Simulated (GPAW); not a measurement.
# Screening of a field by 1T-HgI2 monolayer, part 2 of 2

Wanted: the out-of-plane polarisability of 1T-HgI2 monolayer.

GPAW 26.7.0; GPAW, PAW setups; layer in a repeated cell with vacuum, relaxation of atoms and in-plane cell (the session's first sound run).

So far. Step 8 (Field on): The dipole is now 0.0511 e Å, against 5.7e-4 in the run without a field.

## Step 9: Field on (continued)

Level of this step: GPAW, PAW setups; slab in vacuum (GPAW).

Electrostatic potential energy of an electron (without an applied field's), less the Fermi level, planar mean against z:

```tsv
z (Å)	electrostatic potential energy of an electron (without an applied field's), less the Fermi level, planar mean (eV)
0.0	5.46
0.5	6.01
1.0	6.01
1.5	6.01
2.0	6.01
2.5	6.01
3.0	6.01
3.5	6.01
4.0	6.01
4.5	6.01
5.0	6.01
5.5	6.01
6.0	6.00
6.5	5.98
7.0	5.86
7.5	5.39
8.0	3.41
8.5	-3.46
9.0	-11.8
9.5	-4.80
10.0	-1.39
10.5	-7.05
11.0	-6.88
11.5	-1.57
12.0	-5.61
12.5	-12.3
13.0	-3.85
13.5	2.59
14.0	4.38
14.5	4.79
15.0	4.88
15.5	4.90
16.0	4.90
16.5	4.91
17.0	4.91
17.5	4.91
18.0	4.91
18.5	4.91
19.0	4.91
19.5	4.91
20.0	4.91
20.5	4.91
21.0	4.91
```

The dipole is now 0.102 e Å, against 5.7e-4 in the run without a field.

## Step 10: In a field

run.py reads:

```python
import json
import numpy as np
from ase import Atoms
from gpaw import GPAW, PW
from gpaw.external import ConstantElectricField

slab = Atoms(
    ['I', 'Hg', 'I'],
    positions=[
        [2.19421, 1.26683, 9.00000],
        [0.00000, -0.00000, 10.73992],
        [-0.00000, 2.53365, 12.47983]],
    cell=[[4.38842, -0.0, 0.0], [-2.19421, 3.80049, 0.0], [0.0, 0.0, 21.4798]],
    pbc=[True, True, False])

slab.calc = GPAW(mode=PW(400), xc='PBE', kpts={'size': (9, 9, 1), 'gamma': True},
                 occupations={'name': 'fermi-dirac', 'width': 0.05}, nbands='160%',
                 convergence={'density': 1e-05}, maxiter=200,
                 poissonsolver={'dipolelayer': 'xy'},
                 external=ConstantElectricField(0.3, [0, 0, 1]),
                 symmetry={'tolerance': 1e-3}, txt='slab.txt')
result = {}
energy = slab.get_potential_energy()
fermi = slab.calc.get_fermi_level()
v = slab.calc.get_electrostatic_potential().mean((0, 1)) - fermi
n = slab.calc.get_pseudo_density().mean((0, 1))
L = slab.cell[2, 2]
z = np.arange(len(v)) * L / len(v)
low, high = slab.positions[:, 2].min(), slab.positions[:, 2].max()
below, above = np.interp([low - 6.8, high + 6.8], z, v)
slopes = [np.interp(x, z, np.gradient(v, z)) for x in (low - 6.8, high + 6.8)]
eps = np.array([[slab.calc.get_eigenvalues(k, s) for k in range(len(slab.calc.get_ibz_k_points()))]
                for s in range(slab.calc.get_number_of_spins())]) - fermi
top, bottom = eps[eps < 0].max(), eps[eps > 0].min()
dipole = slab.get_dipole_moment()[2]
print(f'energy {energy:.4f} eV, Fermi level {fermi:.4f} eV, dipole {dipole:.5f} e A')
print(f'potential 6.8 A off the faces, from the Fermi level: lower {below:.4f} eV, upper {above:.4f} eV')
print(f'slope of the potential there: lower {slopes[0]:.5f}, upper {slopes[1]:.5f} eV/A')
print(f'nearest levels on the mesh: {top:.4f} and {bottom:.4f} eV')
print('magnetic moment', round(slab.get_magnetic_moment(), 3))
result.update(energy=energy, fermi=fermi, dipole=dipole, below=below, above=above, slopes=slopes, edges=[top, bottom],
              z=z.tolist(), v=v.tolist(), n=n.tolist(), positions=slab.positions.tolist(),
              forces=slab.get_forces(apply_constraint=False).tolist(), moments=slab.get_magnetic_moments().tolist())
json.dump(result, open('result.json', 'w'))
```

Command:

```sh
OMP_NUM_THREADS=1 OPENBLAS_NUM_THREADS=1 python run.py
```

What it wrote:

```text
energy -4.6627 eV, Fermi level -2.6730 eV, dipole 0.15326 e A
potential 6.8 A off the faces, from the Fermi level: lower 6.2939 eV, upper 4.6311 eV
slope of the potential there: lower -0.00006, upper 0.00006 eV/A
nearest levels on the mesh: -0.7842 and 0.7722 eV
magnetic moment 0.0
```

It took 3.1 min on 1 thread of AMD EPYC 7R13 (Zen 3), shared host; peak memory 0.38 GiB.

Electrostatic potential energy of an electron (without an applied field's), less the Fermi level, planar mean against z:

```tsv
z (Å)	electrostatic potential energy of an electron (without an applied field's), less the Fermi level, planar mean (eV)
0	5.46
1	6.29
2	6.29
3	6.29
4	6.29
5	6.29
6	6.28
7	6.14
8	3.65
9	-11.6
10	-1.32
11	-6.91
12	-5.72
13	-4.06
14	4.12
15	4.61
16	4.63
17	4.63
18	4.63
19	4.63
20	4.63
21	4.63
```

The dipole is now 0.153 e Å, against 5.7e-4 in the run without a field.

## Step 11: The series

The members are put on one axis.

This step: induced dipole against applied field (GPAW 26.7.0).

The dipole along the normal by field:

```tsv
field (V/Å)	dipole along the normal (e·Å)
-0.200	-0.102
-0.100	-0.0511
-0.050	-0.0255
0.000	5.7e-4
0.050	0.0255
0.100	0.0511
0.200	0.102
0.300	0.153
```

## Step 12: A changed run

One more run, with changed settings.

This step: GPAW, PAW setups; slab in vacuum (GPAW 26.7.0).

Changes to run.py since step 10:

```diff
@@ -4,3 +4,2 @@
 from gpaw import GPAW, PW
-from gpaw.external import ConstantElectricField
 
@@ -13,3 +12,3 @@
     cell=[[4.38842, -0.0, 0.0], [-2.19421, 3.80049, 0.0], [0.0, 0.0, 21.4798]],
-    pbc=[True, True, False])
+    pbc=[True, True, True])
 
@@ -17,5 +16,4 @@
                  occupations={'name': 'fermi-dirac', 'width': 0.05}, nbands='160%',
-                 convergence={'density': 1e-05}, maxiter=200,
+                 convergence={'density': 1e-05}, maxiter=50,
                  poissonsolver={'dipolelayer': 'xy'},
-                 external=ConstantElectricField(0.3, [0, 0, 1]),
                  symmetry={'tolerance': 1e-3}, txt='slab.txt')
```

What it wrote:

```text
AssertionError
```

The job ended after 1.9 s (1 thread; peak memory 0.15 GiB).

The input was rejected at the start.

The fault put into the input: a dipole layer in a cell that repeats along the normal (pbc_z = true).

## Step 13: What came out

| Item | Value |
| --- | --- |
| work function, both faces (Fermi level placed in the gap by the smearing) | 5.46 eV |
| ionisation energy from the upper face (highest filled level on the mesh) | 6.24 eV |
| electron affinity from the upper face (lowest empty Kohn-Sham level on the mesh) | 4.68 eV |
| dipole along the normal | 5.7e-4 e Å, near the numerical noise |
| induced dipole per field | 0.511 e Å per V/Å |
| out-of-plane polarisability per area, α/(ε0 A) | 5.54 Å |

What this shows: The field induces 0.511 e Å per V/Å, a polarisable thickness α/(ε0 A) of 5.54 Å beside 3.48 Å between the outermost nuclei. A perfect conductor would give the distance between its two image planes; a dielectric of thickness t gives t(1 - 1/ε). The levels nearest the Fermi level on the mesh lie 1.56 eV apart, so the slab is gapped there: the smearing puts the Fermi level inside the gap, and from either face the ionisation energy is the work function plus 0.79 eV. Both are Kohn-Sham levels on the mesh, and semilocal gaps are too small, so the affinity tends to come out too large and the ionisation energy too small. The induced dipole is linear in the field over this range. The starting lattice was a guess from atomic radii; the relaxation moved it by 18 %. With elements this heavy, spin-orbit coupling can move band edges by tenths of an eV. The small printed dipole stands for a step of -6.2 meV from the lower to the upper face, and the probes find -4.7 meV; values this small are near the numerical noise of both. The layer's cell and atoms come from the relaxation; spin-orbit coupling and temperature are left out.

[Logs are printed without paths, hosts, clocks, repeated set-up lines and the standing remarks that a program may print on its own settings, such as how far it seeks lower states.]

[Hosts, paths, dates, database ids (printed as entryN), source tags and the programs' standing remarks are cut or masked in the printed files.]
